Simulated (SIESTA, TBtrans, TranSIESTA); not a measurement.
**two K(100) faces with their outer planes 3.2 Å apart: electron transport**

How does two K(100) faces with their outer planes 3.2 Å apart carry current as the voltage rises? The current runs along the third cell vector; the first and last atoms are layers of the leads.

Program: SIESTA 5.4.2, TranSIESTA 5.4.2 and TBtrans 5.4.2. Level of theory: PBEsol, numerical atomic orbitals (SZP), PseudoDojo norm-conserving files converted to PSML; Green functions with half-infinite leads, in the first sound run; inputs show where later runs differ. Results are calculated unless marked as measured.

**1. Starting point**

The cell holds 12 atoms: 12 K. Its edges and angles: a = 5.280 Å, b = 5.280 Å, c = 32.240 Å, α = 90.0°, β = 90.0°, γ = 90.0°. Regions: left electrode layer, 4 atoms (4 K); scattering region, 4 atoms (4 K); right electrode layer, 4 atoms (4 K). The structure's axis is c.

Coordinates:

```xyz
12
Lattice="5.2800 0.0000 0.0000 0.0000 5.2800 0.0000 0.0000 0.0000 32.2400" Properties=species:S:1:pos:R:3 pbc="T T T"
K     0.0000    0.0000    1.3200
K     2.6400    2.6400    3.9600
K     0.0000    0.0000    6.6000
K     2.6400    2.6400    9.2400
K     0.0000    0.0000   11.8800
K     2.6400    2.6400   14.5200
K     0.0000    0.0000   17.7200
K     2.6400    2.6400   20.3600
K     0.0000    0.0000   23.0000
K     2.6400    2.6400   25.6400
K     0.0000    0.0000   28.2800
K     2.6400    2.6400   30.9200
```

**2. One principal layer of the lead**

First the electrode alone: a periodic run of one principal layer, saved for the self-energies. Its Fermi level is the reference for all that follows.

ELEC.fdf

```
SystemLabel ELEC
NumberOfAtoms 4
NumberOfSpecies 1
%block ChemicalSpeciesLabel
  1 19 K
%endblock ChemicalSpeciesLabel
LatticeConstant 1.0 Ang
%block LatticeVectors
  5.280000 0.000000 0.000000
  0.000000 5.280000 0.000000
  0.000000 0.000000 10.560000
%endblock LatticeVectors
AtomicCoordinatesFormat Ang
%block AtomicCoordinatesAndAtomicSpecies
  0.000000 0.000000 1.320000 1
  2.640000 2.640000 3.960000 1
  0.000000 0.000000 6.600000 1
  2.640000 2.640000 9.240000 1
%endblock AtomicCoordinatesAndAtomicSpecies
XC.Functional GGA
XC.Authors PBEsol
PAO.BasisSize SZP
PAO.EnergyShift 0.01 Ry
PAO.SplitNorm 0.15
Mesh.Cutoff 300 Ry
ElectronicTemperature 300 K
Spin non-polarized
MaxSCFIterations 200
SCF.MustConverge true
SCF.DM.Tolerance 0.0001
SCF.H.Tolerance 0.001 eV
SCF.Mixer.Method Pulay
SCF.Mixer.Weight 0.05
SCF.Mixer.History 10
WriteMullikenPop 1
%block kgrid.MonkhorstPack
  6 0 0 0.0
  0 6 0 0.0
  0 0 10 0.0
%endblock kgrid.MonkhorstPack
Diag.ParallelOverK true
TS.HS.Save true
TS.DE.Save true
```

Launch:

```bash
$ OMP_NUM_THREADS=1 mpirun -n 4 siesta ELEC.fdf > main.lead.out
```

What it wrote:

```text
[set-up: chosen lines alone; mixer, timer, moment and ruler lines and repeats of a warning are left out throughout]
                           *  WELCOME TO SIESTA  *
reinit: Reading from file ELEC.fdf
reinit: System Label: ELEC
Semicore shell(s) with  8 electrons included in the valence for K
%block PAO.Basis                 # Define Basis set
# WARNING: This information might be incomplete!
K                     4                    # Species label, number of l-shells
 n=3   0   1                         # n, l, Nzeta
   3.483
   1.000
 n=4   0   1                         # n, l, Nzeta
  10.012
   1.000
 n=3   1   1                         # n, l, Nzeta
   4.057
   1.000
 n=4   1   1                         # n, l, Nzeta
  10.012
   1.000
%endblock PAO.Basis
siesta: System type = bulk
initatomlists: Number of atoms, orbitals, and projectors:      4    32    72
redata: Spin configuration                          = none
redata: Mesh Cutoff                                 =   300.0000 Ry
redata: Max. number of SCF Iter                     =      200
Total number of electrons:    36.000000
siesta: k-grid: Number of k-points = 204
Attempting to read DM from file... Failed...
InitMesh: MESH = 60 x 60 x 120 = 432000
InitMesh: Mesh cutoff (required, used) =   300.000   356.892 Ry
[...]
iscf     Eharris(eV)        E_KS(eV)     FreeEng(eV)     dDmax    Ef(eV) dHmax(eV)
   scf:    1    -3263.260820    -3261.991358    -3261.998145  0.596944 -2.648712  1.888921
   scf:    2    -3262.029197    -3262.010342    -3262.017126  0.004625 -2.655220  1.769392
   scf:    3    -3262.245495    -3262.139922    -3262.146645  0.064328 -2.747965  0.030528
   scf:    4    -3262.137734    -3262.138957    -3262.145674  0.006866 -2.758832  0.163441
   scf:    5    -3262.140774    -3262.139957    -3262.146683  0.005685 -2.751945  0.000205
mix: Pulay -- inversion failed, > SVD [rank/size] 2 / 4
   scf:    6    -3262.139957    -3262.139957    -3262.146683  0.000007 -2.751936  0.000004
SCF Convergence by DM+H criterion
max |DM_out - DM_in|         :     0.0000070677
max |H_out - H_in|      (eV) :     0.0000040989
SCF cycle converged after 6 iterations
[...]
siesta: E_KS(eV) =            -3262.1400
[...]
Max    0.000000    constrained
[...]
siesta: Final energy (eV):
siesta:  Band Struct. =    -732.689831
siesta:       Kinetic =    1111.706320
siesta:       Hartree =    1036.533329
siesta:         Edftu =       0.000000
siesta:       Eso     =       0.000000
siesta:    Ext. field =       0.000000
siesta:         Exch. =    -631.047335
siesta:         Corr. =     -52.589314
siesta:     Bulk bias =       0.000000
siesta:   Exch.-corr. =    -683.636649
siesta:  Ion-electron =   -3284.672683
siesta:       Ion-ion =   -1442.070275
siesta:       Ekinion =       0.000000
siesta: D3 dispersion =       0.000000
siesta:         Total =   -3262.139957
siesta:         Fermi =      -2.751936
[...]
WARNING: BASIS_ENTHALPY and BASIS_HARRIS_ENTHALPY files are deprecated. They will be removed in future releases.
[...]
Mulliken Atomic Populations:
Atom #   charge [q] valence [e]  Species
     1    -0.000000    9.000000  K
     2     0.000000    9.000000  K
     3    -0.000000    9.000000  K
     4     0.000000    9.000000  K
--------------------
 Total    -0.000000
[...]
Job completed
Job completed
```

Wall time 4.2 s (4 MPI ranks of Arm Neoverse V1, shared host); peak memory 0.8 GiB.

Numbers from this step:

```
free energy                                    : -3262.1467 eV
Fermi energy                                   : -2.752 eV
orbitals                                       : 32
largest coupling past the next principal layer : 0 eV
```

SIESTA lists orbital radii in bohr. The longest on the lead's atoms, 10.01 bohr, is 5.30 Å, so two such orbitals overlap up to 10.60 Å; the nearest atoms of layers two apart are 13.72 Å apart. The projectors of the pseudopotentials let the Hamiltonian reach a little farther than the overlap.

The open system couples each principal layer to its neighbours alone. The stored Hamiltonian has no element past the next layer.

**3. Self-consistent junction, 0 V, case first run**

This step: PBEsol, numerical atomic orbitals (SZP), PseudoDojo norm-conserving files converted to PSML; open system by non-equilibrium Green functions (TranSIESTA 5.4.2).

Now the junction itself. A periodic cycle gives a start, then the density is found from Green functions with open boundaries, summed on a complex contour that starts below the deepest valence shell.

DEV.fdf

```
SystemLabel DEV
NumberOfAtoms 12
NumberOfSpecies 1
%block ChemicalSpeciesLabel
  1 19 K
%endblock ChemicalSpeciesLabel
LatticeConstant 1.0 Ang
%block LatticeVectors
  5.280000 0.000000 0.000000
  0.000000 5.280000 0.000000
  0.000000 0.000000 32.240000
%endblock LatticeVectors
AtomicCoordinatesFormat Ang
%block AtomicCoordinatesAndAtomicSpecies
  0.000000 0.000000 1.320000 1
  2.640000 2.640000 3.960000 1
  0.000000 0.000000 6.600000 1
  2.640000 2.640000 9.240000 1
  0.000000 0.000000 11.880000 1
  2.640000 2.640000 14.520000 1
  0.000000 0.000000 17.720000 1
  2.640000 2.640000 20.360000 1
  0.000000 0.000000 23.000000 1
  2.640000 2.640000 25.640000 1
  0.000000 0.000000 28.280000 1
  2.640000 2.640000 30.920000 1
%endblock AtomicCoordinatesAndAtomicSpecies
XC.Functional GGA
XC.Authors PBEsol
PAO.BasisSize SZP
PAO.EnergyShift 0.01 Ry
PAO.SplitNorm 0.15
Mesh.Cutoff 300 Ry
ElectronicTemperature 300 K
Spin non-polarized
MaxSCFIterations 200
SCF.MustConverge true
SCF.DM.Tolerance 0.002
SCF.H.Tolerance 0.03 eV
TS.SCF.DM.Tolerance 0.0001
TS.SCF.H.Tolerance 2.205e-04 Ry
SCF.Mixer.Method Pulay
SCF.Mixer.Weight 0.05
SCF.Mixer.History 10
WriteMullikenPop 1
%block kgrid.MonkhorstPack
  6 0 0 0.0
  0 6 0 0.0
  0 0 2 0.0
%endblock kgrid.MonkhorstPack
%block TS.Elecs
  Left
  Right
%endblock TS.Elecs
%block TS.Elec.Left
  HS ELEC.TSHS
  DM-init bulk
  chemical-potential Left
  semi-inf-direction -A3
  electrode-position 1
  bulk true
  Eta 0.0001 eV
  Out-of-core true
  tbt.Out-of-core false
%endblock TS.Elec.Left
%block TS.Elec.Right
  HS ELEC.TSHS
  DM-init bulk
  chemical-potential Right
  semi-inf-direction +A3
  electrode-position end -1
  bulk true
  Eta 0.0001 eV
  Out-of-core true
  tbt.Out-of-core false
%endblock TS.Elec.Right
%block TS.ChemPots
  Left
  Right
%endblock TS.ChemPots
%block TS.ChemPot.Left
  mu V/2
  contour.eq
    begin
      C-Left
      T-Left
    end
%endblock TS.ChemPot.Left
%block TS.Contour.C-Left
  part circle
  from -60.0 eV + V/2 to -10 kT + V/2
  points 40
  method g-legendre
%endblock TS.Contour.C-Left
%block TS.Contour.T-Left
  part tail
  from prev to inf
  points 10
  method g-fermi
%endblock TS.Contour.T-Left
%block TS.ChemPot.Right
  mu -V/2
  contour.eq
    begin
      C-Right
      T-Right
    end
%endblock TS.ChemPot.Right
%block TS.Contour.C-Right
  part circle
  from -60.0 eV - V/2 to -10 kT - V/2
  points 40
  method g-legendre
%endblock TS.Contour.C-Right
%block TS.Contour.T-Right
  part tail
  from prev to inf
  points 10
  method g-fermi
%endblock TS.Contour.T-Right
TS.Elecs.Neglect.Principal true
TS.Contours.Eq.Pole 2.5 eV
%block TS.Contours.nEq
  neq
%endblock TS.Contours.nEq
%block TS.Contour.nEq.neq
  part line
  from -|V|/2 - 5 kT to |V|/2 + 5 kT
  delta 0.02 eV
  method mid-rule
%endblock TS.Contour.nEq.neq
Diag.ParallelOverK true
SaveElectrostaticPotential true
DM.UseSaveDM true
SolutionMethod transiesta
TS.Voltage 0 eV
TS.SCF.dQ.Converge false
TS.Contours.nEq.Eta 0.005 eV
```

Launch:

```bash
$ OMP_NUM_THREADS=1 mpirun -n 4 siesta DEV.fdf > main.scf0.out
```

What it wrote:

```text
[set-up: chosen lines alone; mixer, timer, moment and ruler lines and repeats of a warning are left out throughout]
                           *  WELCOME TO SIESTA  *
reinit: Reading from file DEV.fdf
reinit: System Label: DEV
Semicore shell(s) with  8 electrons included in the valence for K
# WARNING: This information might be incomplete!
siesta: System type = bulk
initatomlists: Number of atoms, orbitals, and projectors:     12    96   216
redata: Spin configuration                          = none
redata: Mesh Cutoff                                 =   300.0000 Ry
redata: Max. number of SCF Iter                     =      200
Total number of electrons:   108.000000
siesta: k-grid: Number of k-points = 46
Electrode: Left has very few k-points in the semi-infinite direction, at least 20 is recommended.
ts: Voltage                                         =    0.0000 Volts
ts: Electronic temperature                          =  300.000000 K
ts: Solution method                                 =    BTD
ts:           >> Electrodes <<
ts: >> Left
ts:   Semi-infinite direction for electrode         = negative wrt. E3
ts:   Chemical shift                                =    0.000000 eV
ts:   Electronic temperature                        =  300.000000 K
ts:   Bulk H, S in electrode region                 =    T
ts: >> Right
ts:   Semi-infinite direction for electrode         = positive wrt. E3
ts:   Chemical shift                                =    0.000000 eV
ts:   Electronic temperature                        =  300.000000 K
ts:   Bulk H, S in electrode region                 =    T
ts:            >> Residual contour <<
ts:    Number of poles                              =   16
ts:          >> Equilibrium contour <<
 Left principal cell is perfect!
 Right principal cell is perfect!
Attempting to read DM, EDM from TSDE file... Failed...
Attempting to read DM from file... Failed...
transiesta: Initialization run using siesta
InitMesh: MESH = 60 x 60 x 360 = 1296000
InitMesh: Mesh cutoff (required, used) =   300.000   344.601 Ry
[...]
iscf     Eharris(eV)        E_KS(eV)     FreeEng(eV)     dDmax    Ef(eV) dHmax(eV)
   scf:    1    -9789.991878    -9785.861853    -9785.889721  0.617372 -2.632762  3.964756
   scf:    2    -9785.533580    -9785.851548    -9785.879706  0.018633 -2.687012  2.909249
   scf:    3    -9785.898604    -9785.980371    -9786.008402  0.014429 -2.647309  2.919064
   scf:    4    -9786.417230    -9786.208861    -9786.236915  0.027274 -2.689018  2.482067
   scf:    5    -9786.458335    -9786.354278    -9786.382058  0.036070 -2.798939  0.268713
   scf:    6    -9786.350079    -9786.352426    -9786.380190  0.000789 -2.797296  0.472632
   scf:    7    -9786.341741    -9786.352451    -9786.380295  0.002966 -2.804661  0.467843
   scf:    8    -9786.353987    -9786.353254    -9786.381099  0.000442 -2.804280  0.391819
   scf:    9    -9786.355031    -9786.355185    -9786.383007  0.001711 -2.801540  0.022236
SCF Convergence by DM+H criterion
max |DM_out - DM_in|         :     0.0017111560
max |H_out - H_in|      (eV) :     0.0222355176
SCF cycle converged after 9 iterations
[...]
*  WELCOME TO TRANSIESTA  *
[...]
transiesta: Initializing bulk DM in electrodes.
[...]
transiesta: Charge distribution, target =    108.00000
Total charge                  [Q]  :    108.01519
Device                        [D]  :     35.74365
Left                          [E1] :    35.73407
Left                 / device [C1] :     0.26874
Right                         [E2] :    35.73407
Right                / device [C2] :     0.26874
Other                         [O]  :      0.26593
Excess charge                [dQ]  :  1.51870E-02
ts-q:         D        E1        C1        E2        C2         dQ
ts-q:    35.849    35.734     0.298    35.734     0.298  0.179E+00
[...]
iscf     Eharris(eV)        E_KS(eV)     FreeEng(eV)     dDmax    Ef(eV) dHmax(eV)
ts-scf:    1   -12932.427312   -12932.037501   -12932.037501  0.014448 -2.801540  2.074675
ts-q:    35.482    35.734     0.177    35.734     0.177 -0.430E+00
ts-scf:    2   -12924.041319   -12929.228350   -12929.228350  0.053123 -2.801540  5.084926
ts-q:    35.736    35.734     0.269    35.734     0.269  0.812E-02
ts-scf:    3   -12933.269861   -12931.414506   -12931.414506  0.037378 -2.801540  0.055240
ts-q:    35.736    35.734     0.269    35.734     0.269  0.776E-02
ts-scf:    4   -12931.409688   -12931.412106   -12931.412106  0.000043 -2.801540  0.052247
ts-q:    35.739    35.734     0.249    35.734     0.249 -0.293E-01
ts-scf:    5   -12930.862404   -12931.142553   -12931.142553  0.004211 -2.801540  0.251470
ts-q:    35.740    35.734     0.252    35.734     0.252 -0.219E-01
ts-scf:    6   -12931.236452   -12931.189040   -12931.189040  0.001051 -2.801540  0.194075
ts-q:    35.740    35.734     0.258    35.734     0.258 -0.109E-01
ts-scf:    7   -12931.331025   -12931.259628   -12931.259628  0.001527 -2.801540  0.105296
mix: Pulay -- inversion failed, > SVD [rank/size] 5 / 6
ts-q:    35.739    35.734     0.258    35.734     0.258 -0.104E-01
ts-scf:    8   -12931.269183   -12931.264383   -12931.264383  0.000143 -2.801540  0.101886
ts-q:    35.739    35.734     0.259    35.734     0.259 -0.952E-02
ts-scf:    9   -12931.277261   -12931.270776   -12931.270776  0.000112 -2.801540  0.094598
ts-q:    35.739    35.734     0.259    35.734     0.259 -0.841E-02
ts-scf:   10   -12931.286588   -12931.278629   -12931.278629  0.000138 -2.801540  0.085714
ts-q:    35.739    35.734     0.260    35.734     0.260 -0.704E-02
ts-scf:   11   -12931.298207   -12931.288355   -12931.288355  0.000171 -2.801540  0.074703
ts-q:    35.739    35.734     0.265    35.734     0.265  0.182E-02
ts-scf:   12   -12931.408184   -12931.348101   -12931.348101  0.001150 -2.801540  0.004434
ts-q:    35.738    35.734     0.265    35.734     0.265  0.229E-02
ts-scf:   13   -12931.360128   -12931.354100   -12931.354100  0.000177 -2.801540  0.000952
ts-q:    35.738    35.734     0.265    35.734     0.265  0.220E-02
ts-scf:   14   -12931.353313   -12931.353709   -12931.353709  0.000010 -2.801540  0.000373
SCF Convergence by DM+H criterion
max |DM_out - DM_in|         :     0.0000100122
max |H_out - H_in|      (eV) :     0.0003726226
     Q(TS) - Q(dev)          :     0.0022015378
SCF cycle converged after 14 iterations
[...]
siesta: E_KS(eV) =            -9786.4322
[...]
Max    0.120179    constrained
[...]
Max    0.120179    constrained
[...]
transiesta: Charge distribution, target =    108.00000
Total charge                  [Q]  :    108.00220
Device                        [D]  :     35.73830
Left                          [E1] :    35.73407
Left                 / device [C1] :     0.26492
Right                         [E2] :    35.73407
Right                / device [C2] :     0.26492
Other                         [O]  :      0.26593
Excess charge                [dQ]  :  2.20154E-03
[...]
siesta: Final energy (eV):
siesta:  Band Struct. =   -2204.902002
siesta:       Kinetic =    3334.806403
siesta:       Hartree =    3149.168924
siesta:         Edftu =       0.000000
siesta:       Eso     =       0.000000
siesta:    Ext. field =       0.000000
siesta:         Exch. =   -1892.984859
siesta:         Corr. =    -157.717812
siesta:     Bulk bias =       0.000000
siesta:   Exch.-corr. =   -2050.702671
siesta:  Ion-electron =   -9939.968761
siesta:       Ion-ion =   -4279.736091
siesta:       Ekinion =       0.000000
siesta: D3 dispersion =       0.000000
siesta:         Total =   -9786.432196
ts:         E-dN  =       0.000000
ts:     Band Stru =    -732.918428
ts:       Kinetic =    1111.607554
ts:      Ion-elec =  -10861.691425
ts:         Total =  -12931.353709
siesta:         Fermi =      -2.801540
siesta: Atomic forces (eV/Ang):
siesta:      1   -0.000000   -0.000000    0.000333
siesta:      2   -0.000000   -0.000000   -0.002466
siesta:      3   -0.000000   -0.000000   -0.004861
siesta:      4   -0.000000    0.000000    0.013125
siesta:      5    0.000000    0.000000   -0.003443
siesta:      6    0.000000   -0.000000    0.120179
siesta:      7    0.000000   -0.000000   -0.120179
siesta:      8    0.000000    0.000000    0.003443
siesta:      9    0.000000    0.000000   -0.013125
siesta:     10   -0.000000   -0.000000    0.004861
siesta:     11    0.000000   -0.000000    0.002466
siesta:     12    0.000000   -0.000000   -0.000333
siesta: ----------------------------------------
siesta:    Tot    0.000000   -0.000000   -0.000000
[...]
WARNING: BASIS_ENTHALPY and BASIS_HARRIS_ENTHALPY files are deprecated. They will be removed in future releases.
[...]
Mulliken Atomic Populations:
Atom #   charge [q] valence [e]  Species
     1    -0.000000    9.000000  K
     2     0.000019    8.999981  K
     3     0.001157    8.998843  K
     4    -0.000667    9.000667  K
     5    -0.000404    9.000404  K
     6    -0.001206    9.001206  K
     7    -0.001205    9.001205  K
     8    -0.000404    9.000404  K
     9    -0.000667    9.000667  K
    10     0.001157    8.998843  K
    11     0.000019    8.999981  K
    12     0.000000    9.000000  K
--------------------
 Total    -0.002202
[...]
Job completed
Job completed
```

Elapsed: 27 s, on 4 MPI ranks; peak memory 1.1 GiB.

This step gave:

* orbitals: 96
* excess charge of the open region: 0.0022 e

The open region is not held to a fixed charge; it ends 0.0022 electron over neutrality, which is small.

(Part 1 of 5 ends here.)

[Logs are printed without paths, hosts, clocks, repeated set-up lines and the standing remarks that a program may print on its own settings, such as how far it seeks lower states.]

[Hosts, paths, dates, database ids (printed as entryN), source tags and the programs' standing remarks are cut or masked in the printed files.]

[The hand estimate by Mott's formula is printed only where it lies within 25 % of the full integral.]
